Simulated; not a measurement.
# SnGe monolayer: modes against uniaxial strain along the armchair direction, normal to a, with the width clamped, part 3 of 3

Wanted: the shifts of the zone-centre modes of SnGe monolayer with strain.

DFT PBEsol, scalar-relativistic, plane waves, PAW; PAW set soft_1.

So far, highest optical mode at the zone centre (no LO-TO term) (cm⁻¹): step 4 (zone-centre response at rest) 235; step 6 (strain 4 %) 223.

## Step 7: A member of the series: uniaxial strain of -3 % along the armchair direction, normal to a, with the width clamped (continued)

Step by step:

| step | energy less that of the first step (eV) | largest force component (eV/Å) |
| --- | --- | --- |
| 1 | 0.0000 | 0.0969 |
| 2 | -0.0005 | 0.0438 |
| 3 | -0.0007 | 0.0007 |
| 4 | -0.0007 | 0.0007 |

Forces are held to the 2 operations that the run works with; a distortion that breaks them can't arise in this run.

Final coordinates:

```xyz
2
Lattice="4.2995 0.0000 0.0000 -2.1498 3.6118 0.0000 0.0000 0.0000 25.3000" Properties=species:S:1:pos:R:3
Ge    0.0000    2.3951   10.3892
Sn    2.1498    1.2168    9.6108
```

Numbers from this step:

```
gap on the k-mesh : 0.1406 eV
area per atom     : 7.765 Å²
```

The largest force component left is 0.68 meV/Å.

## Step 8: Zone-centre modes of the member: uniaxial strain of -3 % along the armchair direction, normal to a, with the width clamped

The zone-centre modes follow for uniaxial strain of -3 % along the armchair direction, normal to a, with the width clamped.

Contents of input.yaml:

```yaml
crystal:
  lattice:
    - [4.2995433708, 0.0, 0.0]
    - [-2.1497716854, 3.6118083704, 0.0]
    - [0.0, 0.0, 25.3]
  atoms:
    - { symbol: Ge, position: [0.3315583043, 0.6631166086, 0.410641009] }
    - { symbol: Sn, position: [0.6684416957, 0.3368833914, 0.379872825] }
  periodic: [true, true, false]
kpoints:
  mp_grid: { grid: [9, 9, 1] }
hamiltonian:
  xc: pbesol
  pseudopotentials: { kind: paw, paw: { folder: soft_1 }, xc_functional: pbe }
scf:
  occupations: { method: gaussian, width: 0.01 }
output:
  eigenvalues: true
phonons:
  method: dfpt
```

On the command line:

```console
dft run input.yaml --threads 4 --pin off --max-ram 16384MiB --backend cpu --events-out ev --progress --plain --runs-dir out
```

Numbers of over 12 decimals in the logs are rounded to 6 here.

The log of the run:

```text
[...]
Crystal: 2 atoms, lattice volume = 392.887 Å³
Basis set: ecut = 420 eV, 7595 PW (Γ), exchange–correlation on 60×60×360 points (8 copies of the dense FFT grid, shifted against one another)
Bands: 18, of which v1, the nominal top of the filled ones, is band 14 counted from 1 (13 counted from 0)
Symmetry: 2 space group operations
k-points: 25 of 81 (time reversal used)
[...]
k-point 2: bands = [... 10 lower, -14.4110, -8.4992, -6.3231, -5.5065, -2.6750, -2.1371, -0.0704, 0.3554]
  k-point 24: bands = [... 10 lower, -13.5309, -10.2830, -6.9175, -5.7001, -3.1185, -0.1530 (-0.1530°), -0.0524, 0.6560]
  ° read free of the cell's end (the report's vacuum.weakly_bound_levels)
[...]
ASR residual: 4.774e-5 → 0.000e0 eV/Å²; symmetrization residual: 1.064e-5 eV/Å²
  ASR residual per site (eV/Å²): 2.19e-5 4.77e-5
  Γ frequencies (cm⁻¹): 0.00 0.00 0.00 146.49 244.37 246.62
[...]
[key lines of the parts left out:]
SCF converged after 13 iterations
Free energy (F): -10202.157413 eV
Fermi energy:    -4.364230 eV
```

Run time: 33 s. Hardware: 4 threads of Arm Neoverse V1, shared host; peak memory 1.2 GiB; 2.1 min of CPU time.

This step gave:

- sum-rule residual before enforcement: 4.77e-5 eV/Å²
- highest optical mode at the zone centre (no LO-TO term): 246.6 cm⁻¹
- lowest optical zone-centre mode: 146.5 cm⁻¹

Without the LO-TO term. Patterns of degenerate modes are one choice out of their space. Modes at Γ, with each element's share of the kinetic energy:

| mode | frequency (cm⁻¹) | symmetry | Ge % | Sn % |
| --- | --- | --- | --- | --- |
| 1 | 0.0 | acoustic | 38 | 62 |
| 2 | 0.0 | acoustic | 38 | 62 |
| 3 | 0.0 | acoustic | 38 | 62 |
| 4 | 146.5 | A' | 62 | 38 |
| 5 | 244.4 | A'' | 62 | 38 |
| 6 | 246.6 | A' | 62 | 38 |

The lowest optical mode is real, 146 cm⁻¹, and the highest lies at 246.6 cm⁻¹.

For the highest optical mode at the zone centre (no LO-TO term), step 4 gave 235 cm⁻¹; this run, with strain -3 %, gives 247 cm⁻¹ (+5 %).

## Step 9: The series together

The members are set side by side, also those not shown above.

Energies are extrapolated to zero smearing, and E0 is that at rest; members with a gap under 0.05 eV are left out; the cell is clamped and the atoms are relaxed; all runs use 9×9×1 k points and Gaussian smearing of 0.01 eV. State of the crystal along the series:

| strain (%) | E - E0 (meV/atom) | gap on mesh (eV) |
| --- | --- | --- |
| -3 | 9.365 | 0.1406 |
| -2 | 4.117 | 0.2263 |
| -1 | 1.019 | 0.221 |
| 0 | 0 | 0.217 |
| 1 | 0.9838 | 0.2143 |
| 2 | 3.89 | 0.2129 |
| 3 | 8.634 | 0.1705 |
| 4 | 15.12 | 0.07261 |

Optical modes are counted from below at rest and tracked from member to member by their patterns, and modes that stay within 0.3 cm⁻¹ of each other stand once; labels, where given, are those at rest, then, where named, those of the strained cell; members with a gap under 0.05 eV are left out; the cell is clamped and the atoms are relaxed; all runs use 9×9×1 k points and Gaussian smearing of 0.01 eV. Optical modes along the series:

| strain (%) | optical mode 1 A1 to A' (cm⁻¹) | optical mode 2 E to A' single part (cm⁻¹) | optical mode 3 E to A'' single part (cm⁻¹) |
| --- | --- | --- | --- |
| -3 | 146.5 | 246.6 | 244.4 |
| -2 | 145 | 243 | 241.4 |
| -1 | 143.7 | 239.2 | 238.3 |
| 0 | 142.6 | 235.2 | 235.2 |
| 1 | 141.5 | 231.3 | 232.1 |
| 2 | 140.7 | 227.2 | 229.1 |
| 3 | 139.9 | 223.2 | 226 |
| 4 | 139.3 | 219.2 | 222.9 |

Value and slope at zero strain of a cubic (a lower polynomial where under five rows exist) through the rows within 2 % of rest. Slopes at rest:

| mode | frequency (cm⁻¹) | shift per percent of strain (cm⁻¹) |
| --- | --- | --- |
| optical mode 1 A1 to A' | 142.6 | -1.09 |
| optical mode 2 E to A' single part | 235.2 | -3.97 |
| optical mode 3 E to A'' single part | 235.2 | -3.1 |

## Step 10: What came out

| Item | Value |
| --- | --- |
| members | 8 |
| highest optical mode at the zone centre (no LO-TO term), at rest | 235.2 cm⁻¹ |
| optical mode 1 A1 to A', shift per percent | -1.09 cm⁻¹ |
| optical mode 2 E to A' single part, shift per percent | -3.97 cm⁻¹ |
| optical mode 3 E to A'' single part, shift per percent | -3.10 cm⁻¹ |

The strain lowers the symmetry: the level at 235.2 cm⁻¹ splits, into 219.2 and 222.9 cm⁻¹ at +4 %. The fastest shift in the table of slopes is -4.0 cm⁻¹ for each percent (optical mode 2 E to A' single part). The width is clamped, so the contraction across the strain that a free sheet shows is left out. At strain (%) 5 the gap on the mesh is under 0.05 eV, where mesh and smearing no longer suit, so this member is left out. These are harmonic frequencies at zero temperature: anharmonic shifts, linewidths and thermal expansion are left out. Spin-orbit coupling is left out, which can matter for the heavy elements here. The starting cell was built on a prototype and not taken from a measurement. The PAW files were made for PBE; the program adapts parts of them to the functional of the run, but their partial waves stay those of PBE, an approximation that was not tested in this session. Only the zone centre was solved, so an instability at another wavevector cannot show here. In a sheet the LO-TO splitting vanishes at the zone centre, so no such term is missing here.

[Logs are printed without paths, hosts, clocks, repeated set-up lines and the standing remarks that a program may print on its own settings, such as how far it seeks lower states.]

[Hosts, paths, dates, database ids (printed as entryN), source tags and the programs' standing remarks are cut or masked in the printed files.]
